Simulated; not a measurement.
# Random alloy of the monolayer 2H MoS2-MoSe2 line, x = 0.24 (75 atoms): from LDA to hybrid functionals

Wanted: a ladder of functionals for random alloy of the monolayer 2H MoS2-MoSe2 line, x = 0.24 (75 atoms) at one geometry.

Main program and level: unnamed code; Kohn-Sham DFT, PBE, PAW (set soft_2), plane waves.

### Step 1. Set-up

The cell holds 75 atoms: 25 Mo, 38 S and 12 Se. Cell: a = 16.075 Å, b = 16.075 Å, c = 18.500 Å, α = 90.0°, β = 90.0°, γ = 120.0°. It derives from MoS2 (monolayer 2H MoS2-MoSe2) and MoSe2, repeated 5×5×1. Monolayer 2H MoS2-MoSe2: 75 atoms, 12 of 50 S sites given to Se at random, cell and internal coordinates interpolated linearly between the end members (Vegard's rule); not relaxed, displaced by a Gaussian of 0.02 Å. Lattice constants are starting values near those of PBE. Vacuum lies along c.

Before any run, some limits are plain. The host structure and its lattice constant were typed by rule, without a check against the phase diagram. Only the Γ point is sampled, in a cell whose shortest periodic width is 14 Å.

### Step 2. Plane-wave single point

This run is the reference for what follows, at a cutoff of 420 eV.

Contents of input.yaml:

```yaml
crystal:
  lattice:
    - [16.075, 0.0, 0.0]
    - [-8.0375, 13.92136, 0.0]
    - [0.0, 0.0, 18.5]
  atoms:
    - { symbol: Mo, position: [0.00158, 0.99912, 0.49943] }
    - { symbol: S, position: [0.13262, 0.06791, 0.58353] }
    - { symbol: S, position: [0.13496, 0.06557, 0.41433] }
    - { symbol: Mo, position: [0.00074, 0.2021, 0.49777] }
    - { symbol: S, position: [0.13266, 0.26611, 0.58724] }
    - { symbol: S, position: [0.13184, 0.26642, 0.41304] }
    - { symbol: Mo, position: [0.00047, 0.40084, 0.49881] }
    - { symbol: Se, position: [0.13541, 0.46796, 0.58656] }
    - { symbol: S, position: [0.13396, 0.46568, 0.41385] }
    - { symbol: Mo, position: [0.99864, 0.59962, 0.50057] }
    - { symbol: S, position: [0.13219, 0.6661, 0.58527] }
    - { symbol: S, position: [0.1318, 0.6657, 0.41397] }
    - { symbol: Mo, position: [0.99878, 0.80034, 0.50179] }
    - { symbol: Se, position: [0.13412, 0.86639, 0.58505] }
    - { symbol: S, position: [0.13362, 0.8691, 0.41404] }
    - { symbol: Mo, position: [0.19934, 0.00027, 0.50227] }
    - { symbol: S, position: [0.33393, 0.06755, 0.58634] }
    - { symbol: Se, position: [0.33207, 0.06503, 0.41361] }
    - { symbol: Mo, position: [0.20016, 0.20084, 0.50091] }
    - { symbol: S, position: [0.3347, 0.26708, 0.58697] }
    - { symbol: S, position: [0.33329, 0.26847, 0.41454] }
    - { symbol: Mo, position: [0.19998, 0.4007, 0.49992] }
    - { symbol: S, position: [0.33583, 0.46885, 0.58838] }
    - { symbol: S, position: [0.33056, 0.46459, 0.41344] }
    - { symbol: Mo, position: [0.20083, 0.60126, 0.50034] }
    - { symbol: S, position: [0.3306, 0.66623, 0.58691] }
    - { symbol: S, position: [0.33417, 0.66776, 0.41375] }
    - { symbol: Mo, position: [0.19988, 0.80027, 0.50044] }
    - { symbol: S, position: [0.33367, 0.86684, 0.58529] }
    - { symbol: S, position: [0.33389, 0.86684, 0.41521] }
    - { symbol: Mo, position: [0.40162, 0.00027, 0.49959] }
    - { symbol: Se, position: [0.53284, 0.06728, 0.5861] }
    - { symbol: S, position: [0.53294, 0.06673, 0.41332] }
    - { symbol: Mo, position: [0.40055, 0.19936, 0.50132] }
    - { symbol: S, position: [0.53426, 0.26752, 0.58483] }
    - { symbol: S, position: [0.53408, 0.26773, 0.41296] }
    - { symbol: Mo, position: [0.39969, 0.40005, 0.49852] }
    - { symbol: S, position: [0.53433, 0.46788, 0.58508] }
    - { symbol: S, position: [0.53283, 0.46478, 0.41394] }
    - { symbol: Mo, position: [0.3988, 0.60161, 0.50044] }
    - { symbol: S, position: [0.53275, 0.66555, 0.58739] }
    - { symbol: S, position: [0.53445, 0.664, 0.41532] }
    - { symbol: Mo, position: [0.40227, 0.80049, 0.4987] }
    - { symbol: S, position: [0.53428, 0.86641, 0.58536] }
    - { symbol: Se, position: [0.5322, 0.86746, 0.41484] }
    - { symbol: Mo, position: [0.5996, 0.00075, 0.49876] }
    - { symbol: Se, position: [0.73436, 0.06673, 0.58581] }
    - { symbol: Se, position: [0.73383, 0.06791, 0.4148] }
    - { symbol: Mo, position: [0.60076, 0.2002, 0.50008] }
    - { symbol: S, position: [0.73427, 0.267, 0.58675] }
    - { symbol: S, position: [0.7312, 0.26317, 0.41511] }
    - { symbol: Mo, position: [0.60304, 0.40063, 0.49989] }
    - { symbol: S, position: [0.73308, 0.4665, 0.58603] }
    - { symbol: S, position: [0.73157, 0.46592, 0.41291] }
    - { symbol: Mo, position: [0.6001, 0.59957, 0.50054] }
    - { symbol: S, position: [0.73382, 0.66808, 0.58624] }
    - { symbol: S, position: [0.7347, 0.66394, 0.41329] }
    - { symbol: Mo, position: [0.60294, 0.80363, 0.49973] }
    - { symbol: Se, position: [0.73323, 0.86634, 0.58745] }
    - { symbol: S, position: [0.73346, 0.86764, 0.41364] }
    - { symbol: Mo, position: [0.79864, 0.00045, 0.50054] }
    - { symbol: S, position: [0.93486, 0.06651, 0.58535] }
    - { symbol: Se, position: [0.93421, 0.06701, 0.41429] }
    - { symbol: Mo, position: [0.80074, 0.20167, 0.5004] }
    - { symbol: S, position: [0.9365, 0.26826, 0.58673] }
    - { symbol: Se, position: [0.93174, 0.26753, 0.41444] }
    - { symbol: Mo, position: [0.80176, 0.4015, 0.49957] }
    - { symbol: Se, position: [0.93395, 0.46586, 0.58813] }
    - { symbol: S, position: [0.93041, 0.46414, 0.4122] }
    - { symbol: Mo, position: [0.79809, 0.59839, 0.50211] }
    - { symbol: S, position: [0.93196, 0.66474, 0.58722] }
    - { symbol: S, position: [0.93172, 0.66489, 0.41493] }
    - { symbol: Mo, position: [0.80046, 0.79938, 0.50152] }
    - { symbol: Se, position: [0.93466, 0.86899, 0.58656] }
    - { symbol: S, position: [0.93535, 0.86682, 0.41267] }
kpoints:
  mp_grid: { grid: [1, 1, 1] }
hamiltonian:
  xc: pbe
scf:
  occupations: { method: fermi_dirac, width: 0.025 }
output:
  forces: true
  populations: true
  dos:
    method: { smearing: { sigma: 0.08 } }
    de: 0.1
    projected: { site_lists: { Mo: [Mo], S: [S], Se: [Se] } }
  eigenvalues: true
  write_density: true
  write_potential: true
  volumetric_format: npy
```

Run with:

```
dft run input.yaml --threads 4 --pin off --max-ram 15872MiB --backend cpu --events-out ev --progress --plain --runs-dir out
```

Numbers of over 12 decimals in the logs are rounded to 6 here.

Log:

```text
Engine: dft, x86_64-unknown-linux-gnu
Pseudopotentials: kind: paw
Pseudopotential: Mo, paw, valence charge 14, recommended cutoff 420 eV (normal), Mo.paw
Pseudopotential: S, paw, valence charge 6, recommended cutoff 420 eV (normal), S.paw
Pseudopotential: Se, paw, valence charge 16, recommended cutoff 420 eV (normal), Se.paw
Functional definition: PBE
  parameter kappa = 0.804
  parameter beta = 0.066725
  exchange = pbe_x(kappa = kappa, mu = beta*pi^2/3)
  correlation = pbe_c(beta = beta)
Crystal: 75 atoms, lattice volume = 4140.038 Å³
Basis set: ecut = 420 eV, 80845 PW (Γ), exchange–correlation on 216×216×250 points (8 copies of the dense FFT grid, shifted against one another)
Bands: 462, of which v1, the nominal top of the filled ones, is band 385 counted from 1 (384 counted from 0)
Symmetry: 1 space group operations
Space group: P1 (ITA 1), of the structure as read, at distance tolerance 1.6e-4 Å
k-points: 1
Non-local potential: Mo, projectors of the file, l = 0: 3, l = 1: 2, l = 2: 2, l = 3: 1
Non-local potential: S, projectors of the file, l = 0: 2, l = 1: 2, l = 2: 2
Non-local potential: Se, projectors of the file, l = 0: 2, l = 1: 2, l = 2: 3, l = 3: 1
PAW form: soft (Blöchl's): semilocal exchange-correlation on the pseudo side does not see the compensation charge
PAW one-centre angular grid: Mo, 590 points (default); XC on 64 Gauss nodes
PAW one-centre angular grid: S, 110 points (default); XC on 64 Gauss nodes
PAW one-centre angular grid: Se, 590 points (default); XC on 64 Gauss nodes
Initial density: superposition of atomic densities (neutral atoms: chi_scale 0, normalization atom), corrected by the library's trained network
Initial wavefunctions: pseudopotential atomic-orbital guess
Functional: x = pbe(κ = 0.804, μ = 0.219515), c = pbe(β = 0.066725)
SCF iter   1: F=—  HF=-223867.559198 eV  |F-HF|=—  |Δ(HF+E_count)|=         —  Δρ=3.13e-3  dr2=1.66e-1  ethr=1.77e-3  ⟨swp⟩=8.0  Hψ=1995  notcnv=0
preconditioner: auto → Resta (q_TF=auto, 2.061 Å⁻¹)  ε∞=3.6  [insulator: Δε(μ)=1.915 eV  Ē_g=7.533 eV  σ=0.025 eV  W_gap=1.00  n_scr=564 (ndim 8)  ℏωp=12.2 eV  f_vac=0.639  D(μ)=0.00/eV (n_scr^D=0)  ε∞_Penn≈3.6  vacuum switching on, ρ_ref=4.1e-3 e/Å³]
SCF iter   2: F=—  HF=-223867.683481 eV  |F-HF|=—  |Δ(HF+E_count)|=   1.24e-1  Δρ=1.83e-3  dr2=1.02e-1  ethr=2.16e-5  ⟨swp⟩=3.0  Hψ=880  notcnv=0  defer=53
SCF iter   3: F=—  HF=-223867.752916 eV  |F-HF|=—  |Δ(HF+E_count)|=   6.94e-2  Δρ=1.40e-3  dr2=2.51e-1  ethr=1.33e-5  ⟨swp⟩=3.0  Hψ=614  notcnv=0  defer=53  recentre
SCF iter   4: F=—  HF=-223867.734450 eV  |F-HF|=—  |Δ(HF+E_count)|=   1.85e-2  Δρ=7.74e-4  dr2=7.70e-3  ethr=1.33e-5  ⟨swp⟩=2.0  Hψ=607  notcnv=0  defer=53
SCF iter   5: F=—  HF=-223867.747626 eV  |F-HF|=—  |Δ(HF+E_count)|=   1.32e-2  Δρ=1.04e-4  dr2=7.05e-4  ethr=1.00e-6  ⟨swp⟩=2.0  Hψ=634  notcnv=0  defer=53
SCF iter   6: F=—  HF=-223867.747681 eV  |F-HF|=—  |Δ(HF+E_count)|=   5.49e-5  Δρ=6.16e-5  dr2=2.90e-4  ethr=9.16e-8  ⟨swp⟩=2.0  Hψ=584  notcnv=0  defer=53
SCF iter   7: F=—  HF=-223867.747701 eV  |F-HF|=—  |Δ(HF+E_count)|=   2.04e-5  Δρ=3.17e-5  dr2=9.00e-5  ethr=3.76e-8  ⟨swp⟩=2.0  Hψ=634  notcnv=0  defer=53
SCF iter   8: F=—  HF=-223867.748344 eV  |F-HF|=—  |Δ(HF+E_count)|=   6.43e-4  Δρ=1.36e-5  dr2=1.63e-5  ethr=1.17e-8  ⟨swp⟩=2.0  Hψ=570  notcnv=0  defer=53
SCF iter   9: F=—  HF=-223867.748348 eV  |F-HF|=—  |Δ(HF+E_count)|=   3.42e-6  Δρ=7.46e-6  dr2=5.54e-6  ethr=2.12e-9  ⟨swp⟩=2.0  Hψ=584  notcnv=0  defer=53
SCF iter  10: F=—  HF=-223867.748348 eV  |F-HF|=—  |Δ(HF+E_count)|=   6.49e-7  Δρ=7.72e-6  dr2=7.06e-6  ethr=7.19e-10  ⟨swp⟩=2.0  Hψ=584  notcnv=0  defer=53
SCF iter  11: F=—  HF=-223867.748347 eV  |F-HF|=—  |Δ(HF+E_count)|=   1.13e-6  Δρ=2.45e-6  dr2=4.00e-7  ethr=7.19e-10  ⟨swp⟩=2.0  Hψ=567  notcnv=0  defer=53
SCF iter  12: F=—  HF=-223867.748348 eV  |F-HF|=—  |Δ(HF+E_count)|=   5.05e-7  Δρ=1.54e-6  dr2=2.62e-7  ethr=5.20e-11  ⟨swp⟩=3.0  Hψ=649  notcnv=0  defer=53
SCF iter  13: F=-223867.748348 eV  HF=-223867.748348 eV  |F-HF|=2.22e-7  |Δ(HF+E_count)|=   3.96e-8  Δρ=8.49e-7  dr2=1.91e-8  ethr=1.30e-11  ⟨swp⟩=16.0  Hψ=3530  notcnv=0
SCF 1 converged in 13 iterations: F = -223867.748348 eV  dr2 = 1.91e-8
  greatest PAW one-centre occupation: 1.000 electrons in one spin orbital (limit 2), on the Se atom at site 44 (counted from 0), in its partial waves of l = 2
SCF converged after 13 iterations
Free energy (F): -223867.748348 eV
Harris-Foulkes:  -223867.748348 eV  (|F-HF|=2.22e-7)
Internal energy: -223867.748348 eV  (E = F + TS)
E sigma→0 (E₀):  -223867.748348 eV
Fermi energy:    0.586734 eV
--- Per-component energies (eV) ---
  E_band       = -16410.061042
  E_kinetic    = 16508.427161
  E_local      = -493466.635154  (includes V_loc(G=0)·N_el)
  E_nonlocal   = -2508.126275
  E_hartree    = 237218.268245
  E_xc         = -9535.535969
  E_vxc        = -10236.559066  (∫ρ·V_xc dr)
  E_paw        = -125768.567189  (= ΣΔE_a)
  E_vpaw       = -1143.663460  (= ΣTr[D̂ρ^β])
  E_aug_tail   = -0.005993  (compensation charges beyond the density's cutoff)
  E_ewald      = 153684.426827
  E_smearing   = -0.000000  (= −TS)
  E_closure    = 0.000000  (closes the sum)
  Σ components = -223867.748348   (vs F -223867.748348, Δ=0.00e0)
--- Forces (eV/Å), atoms counted from 1 ---
  atom   1  Mo     0.18518388     0.71787070    -0.40297858
  atom   2  S      0.13102829     0.09330903     0.29584744
  atom   3  S     -0.15850266     0.31195010     0.57100962
  atom   4  Mo     1.03132994     0.06917858     2.64094719
  atom   5  S      0.01787060     0.19321961    -1.00867181
  atom   6  S      0.34153089     0.16340079     0.69720844
  atom   7  Mo     0.01520746     0.25449078    -0.04796692
  atom   8  Se    -0.22706253    -0.10890486     1.71526429
  atom   9  S     -0.09843103     0.36876919     0.54058662
  atom  10  Mo     0.20960033     0.41369608    -1.06220964
  atom  11  S      0.04695304     0.13457534    -0.40512991
  atom  12  S     -0.01451541     0.12292271     0.76010902
  atom  13  Mo     0.41799139    -1.22752312    -2.45569942
  atom  14  Se    -0.13813492    -0.10709946     2.78571963
[...]
atom  74  Se    -0.11943196    -0.23686736     2.33727187
  atom  75  S     -0.24642347    -0.16620527     0.96816790
  max |Σ_I F_I| component: 1.51e-6 eV/Å
--- Band table (eV) ---
  k-point 0: bands = ["-61.2357", "-61.2243", "-61.2191", "-61.2166", [... 446 levels ...], "2.8907", "2.9198", "2.9371", "2.9605", "2.9878", "3.1163", "3.1466", "3.1971", "3.2178", "3.2504", "3.2659", "3.3038"]
--- Löwdin populations: 75 sites ---
  site symbol       q [e]
     0     Mo     13.7082
     1      S      6.0725
     2      S      6.0994
[...]
74      S      6.1001
  spilling = 0.006242 (of n_electrons = 770.000000)
```

The job ended after 47 s (4 threads of Intel Xeon Platinum 8488C (Sapphire Rapids), shared host; peak memory 5.2 GiB).

In the SCF lines HF is the Harris–Foulkes energy and dr2 the Hartree energy of the density residual, in eV; the loop may stop once dr2 is under the threshold and the program's other checks hold. Hψ counts applications of the Hamiltonian.

Read from the output:

```
free energy                                      : -223867.7483 eV
free energy per atom                             : -2984.9033 eV/atom
SCF cycles                                       : 13
r.m.s. force component                           : 0.804 eV/Å
longest force                                    : 2.916 eV/Å
Fermi energy                                     : 0.5867 eV
gap (highest filled to lowest empty level) : 1.914 eV
potential in mid-vacuum, over the Fermi level    : 4.913 eV
potential 4.5 Å over the upper face              : 4.899 eV
potential 4.5 Å under the lower face             : 4.926 eV
spilling of the projection                       : 0.006242
```

The r.m.s. force component of 0.80 eV/Å sets the scale for the differences below.

### Step 3. Functional HSE06

HSE06 mixes in a quarter of exact exchange at short range, which counters self-interaction, at a higher cost.

This step: Kohn-Sham DFT, HSE06, PAW (set soft_2), plane waves.

input.yaml, as its differences from that of step 2:

```diff
@@ -10,3 +10,3 @@
 hamiltonian:
-  xc: pbe
+  xc: hse06
 scf:
@@ -21,4 +21 @@
   eigenvalues: true
-  write_density: true
-  write_potential: true
-  volumetric_format: npy
```

Log:

```text
[...]
Crystal: 75 atoms, lattice volume = 4140.038 Å³
Basis set: ecut = 420 eV, 80845 PW (Γ), exchange–correlation on 216×216×250 points (8 copies of the dense FFT grid, shifted against one another)
Bands: 462, of which v1, the nominal top of the filled ones, is band 385 counted from 1 (384 counted from 0)
Symmetry: 1 space group operations
[...]
k-points: 1
[...]
SCF iter   1: F=—  HF=-223867.527773 eV  |F-HF|=—  |Δ(HF+E_count)|=         —  Δρ=3.22e-3  dr2=1.89e-1  ethr=1.77e-3  ⟨swp⟩=6.0  Hψ=1915  notcnv=0
[...]
SCF iter   7: F=—  HF=-223867.736832 eV  |F-HF|=—  |Δ(HF+E_count)|=   4.93e-4  Δρ=1.31e-4  dr2=8.04e-4  ethr=3.37e-7  ⟨swp⟩=4.0  Hψ=963  notcnv=0  defer=6
SCF iter   8: F=-223867.736860 eV  HF=-223867.736947 eV  |F-HF|=8.68e-5  |Δ(HF+E_count)|=   1.15e-4  Δρ=7.30e-5  dr2=2.11e-4  ethr=1.04e-7  ⟨swp⟩=4.0  Hψ=892  notcnv=0  defer=2
SCF 1 stopped early in 8 iterations: F = -223867.736860 eV  dr2 = 2.11e-4
[...]
Exchange kernel: α = 0.2500, screened, ω = 0.2079 Å⁻¹, Wigner–Seitz truncation, v(0) = 1035.1281 eV·Å³, q-mesh 1×1×1, nearest image of the exchange supercell L = 16.07 Å, pair-density grid 72×72×80, without the augmentation charges, whose exchange is taken in its separable form (sized by the pseudopotential files, 96×96×125 at the most)
Frozen-core exchange: fock
SCF iter   1: F=—  HF=-223954.584710 eV  |F-HF|=—  |Δ(HF+E_count)|=         —  Δρ=6.79e-3  dr2=4.04e0  ethr=2.73e-7  ⟨swp⟩=8.0  Hψ=2506  notcnv=0
[...]
SCF iter  11: F=—  HF=-223953.978934 eV  |F-HF|=—  |Δ(HF+E_count)|=   1.19e-4  Δρ=3.24e-5  dr2=1.10e-4  ethr=2.66e-8  ⟨swp⟩=4.0  Hψ=1024  notcnv=0
SCF iter  12: F=-223953.978916 eV  HF=-223953.978927 eV  |F-HF|=1.07e-5  |Δ(HF+E_count)|=   7.89e-6  Δρ=2.39e-5  dr2=4.76e-5  ethr=1.03e-8  ⟨swp⟩=3.0  Hψ=903  notcnv=0
SCF 2 stopped early in 12 iterations: F = -223953.978916 eV  dr2 = 4.76e-5
  Residual-converged pass: ⟨swp⟩=5.0  Hψ=1392  notcnv=0  max |occ|·‖R‖ = 6.6e-6 eV (tolerance 6.7e-6 eV)  dr2=4.90e-5  dr2_onsite=1.29e-6  max |Δocc| = 0.0e0
hybrid outer 1: dexx = +2.784e-1 eV, tail = 5.17e-4 eV
[...]
Frozen-core exchange: fock
SCF iter   1: F=—  HF=-223953.980399 eV  |F-HF|=—  |Δ(HF+E_count)|=         —  Δρ=2.54e-5  dr2=5.78e-5  ethr=3.36e-7  ⟨swp⟩=8.0  Hψ=1062  notcnv=0
[...]
SCF iter  10: F=—  HF=-223953.980409 eV  |F-HF|=—  |Δ(HF+E_count)|=   7.22e-8  Δρ=5.49e-7  dr2=2.34e-8  ethr=1.48e-11 (applied; sched 3.61e-12)  ⟨swp⟩=3.0  Hψ=1016  notcnv=0
SCF iter  11: F=-223953.980409 eV  HF=-223953.980409 eV  |F-HF|=5.06e-9  |Δ(HF+E_count)|=   1.72e-9  Δρ=3.34e-7  dr2=1.02e-8  ethr=1.24e-11 (applied; sched 2.40e-12)  ⟨swp⟩=2.0  Hψ=847  notcnv=0
SCF 3 converged in 11 iterations: F = -223953.980409 eV  dr2 = 1.02e-8
[...]
hybrid outer 2: dexx = +8.297e-6 eV, tail = 1.58e-7 eV, Δε = 2.81e-3 eV (about 7.62e-5 eV left of the loop's levels), ΔF = 9.99e-3 eV/Å (tail 1.25e-3)
[...]
Frozen-core exchange: fock
SCF iter   1: F=—  HF=-223953.980410 eV  |F-HF|=—  |Δ(HF+E_count)|=         —  Δρ=6.95e-7  dr2=2.58e-8  ethr=1.03e-10  ⟨swp⟩=15.0  Hψ=1453  notcnv=0
[...]
SCF iter   4: F=-223953.980410 eV  HF=-223953.980410 eV  |F-HF|=1.72e-9  |Δ(HF+E_count)|=   1.11e-9  Δρ=1.49e-7  dr2=3.34e-9  ethr=1.24e-11 (applied; sched 1.24e-12)  ⟨swp⟩=2.0  Hψ=847  notcnv=0
SCF 4 converged in 4 iterations: F = -223953.980410 eV  dr2 = 3.34e-9
[...]
solve of the band table under the exchange operator: bands taken at once cut from 16 to 4, because the solve could otherwise hold 14.42 GiB against the 14.09 GiB of host memory that it is priced against. The band table is unchanged; the solve can take longer. [...]
hybrid SCF converged: 3 outer / 27 inner (+8 warm-up), last move |dexx| = 5.52e-9 eV, tail = 6.81e-9 eV
Stability not checked: this state was not tested for a lower state beside it, because the functional holds exact exchange (a hybrid, or Hartree-Fock), whose exchange loop this test does not read (fock_operator; see scf.lower_state_search)
Free energy (F): -223953.980410 eV
Frozen-core exchange: fock
[...]
Internal energy: -223953.980410 eV  (E = F + TS)
E sigma→0 (E₀):  -223953.980410 eV
Fermi energy:    0.425917 eV
[...]
Σ components = -223953.980410   (vs F -223953.980410, Δ=2.91e-11)
--- Forces (eV/Å), atoms counted from 1 ---
  atom   1  Mo     0.17464359     0.73051834    -0.41969265
  atom   2  S      0.14476520     0.09234343    -0.19976814
  atom   3  S     -0.17491463     0.31391828     1.11954765
  atom   4  Mo     1.05095993     0.06125294     2.69759730
[...]
atom  75  S     -0.24912107    -0.15692358     1.53524908
  max |Σ_I F_I| component: 1.08e-4 eV/Å
--- Band table (eV) ---
[...]
--- Löwdin populations: 75 sites ---
  site symbol       q [e]
     0     Mo     13.6568
     1      S      6.0913
     2      S      6.1188
[...]
74      S      6.1198
  spilling = 0.006836 (of n_electrons = 770.000000)
```

Run time: 15 min. Hardware: 4 threads; peak memory 12 GiB; 58 min of CPU time.

Forces differ from the reference by 255 meV/Å r.m.s., 32 % of their size; the gap by +0.62 eV. It took 15 min and 35 cycles; the reference's time can't be set against it, since the two runs asked for unlike analyses.

The run gave:

```
free energy                                      : -223953.9804 eV
free energy per atom                             : -2986.0531 eV/atom
SCF cycles                                       : 35
r.m.s. force component                           : 0.852 eV/Å
longest force                                    : 2.896 eV/Å
Fermi energy                                     : 0.4259 eV
gap (highest filled to lowest empty level) : 2.533 eV
spilling of the projection                       : 0.006836
```

Length of the force by element:

```tsv
element	coordination	atoms	mean length of the force (eV/Å)	spread	least	most
Mo	all	25	1.45	0.739	0.242	2.90
S	all	38	1.25	0.301	0.263	1.91
Se	all	12	1.64	0.494	0.801	2.43
```

Löwdin charges by element (they lack the spilled electrons, 0.070 e an atom on average):

```tsv
element	coordination	atoms	mean charge (e)	spread	least	most
Mo	all	25	0.368	0.0451	0.263	0.433
S	all	38	-0.118	0.0118	-0.146	-0.0913
Se	all	12	0.0448	0.0098	0.0268	0.0645
```

Charge against the make-up of the first shell:

```tsv
S neighbours of Mo	atoms	mean charge (e)
2	2	0.27
3	2	0.307
4	7	0.347
5	8	0.384
6	6	0.423
```

Density of states as counts of states in windows of 1 eV (from the Fermi level), total and the larger projections:

```tsv
from (eV)	to (eV)	total	Mo d	S p	Se p	S s	Se s
-18	-17	0.0	0.0	0.0	0.0	0.0	0.0
-17	-16	13.9	0.2	0.3	0.1	5.6	3.1
-16	-15	32.9	2.1	0.8	0.3	17.7	9.2
-15	-14	53.2	7.5	0.7	0.2	37.0	6.6
-14	-8	0.0	0.0	0.0	0.0	0.0	0.0
-8	-7	21.9	5.4	9.6	4.5	0.5	0.2
-7	-6	52.1	15.8	25.7	7.3	0.9	0.3
-6	-5	60.0	17.9	27.6	7.5	2.9	0.9
-5	-4	62.5	19.0	32.2	8.9	0.7	0.2
-4	-3	63.6	20.8	31.7	8.6	1.0	0.3
-3	-2	59.2	18.2	28.9	9.5	0.4	0.2
-2	-1	30.8	21.5	5.8	2.3	0.3	0.1
-1	1	0.0	0.0	0.0	0.0	0.0	0.0
1	2	77.1	50.0	18.9	4.2	0.5	0.1
```

The curve was stored every 0.10 eV, coarse against its broadening of 0.08 eV, so these counts are rough.

The stored curve holds about 450 of the 770 electrons; the rest, give or take the few that broadening carries across the Fermi level, lie in deeper levels below its range.

The levels nearest the highest filled one (over half full), pooled over k-points and spins:

```tsv
level less the highest filled one (eV)	occupation
-0.153	2
-0.145	2
-0.108	2
-0.101	2
-0.0913	2
0	2
2.53	0
2.54	0
2.54	0
2.56	0
2.57	0
2.58	0
```

(Part 1 of 2 ends here.)

[Logs are printed without paths, hosts, clocks, repeated set-up lines and the standing remarks that a program may print on its own settings, such as how far it seeks lower states.]

[Hosts, paths, dates, database ids (printed as entryN), source tags and the programs' standing remarks are cut or masked in the printed files.]
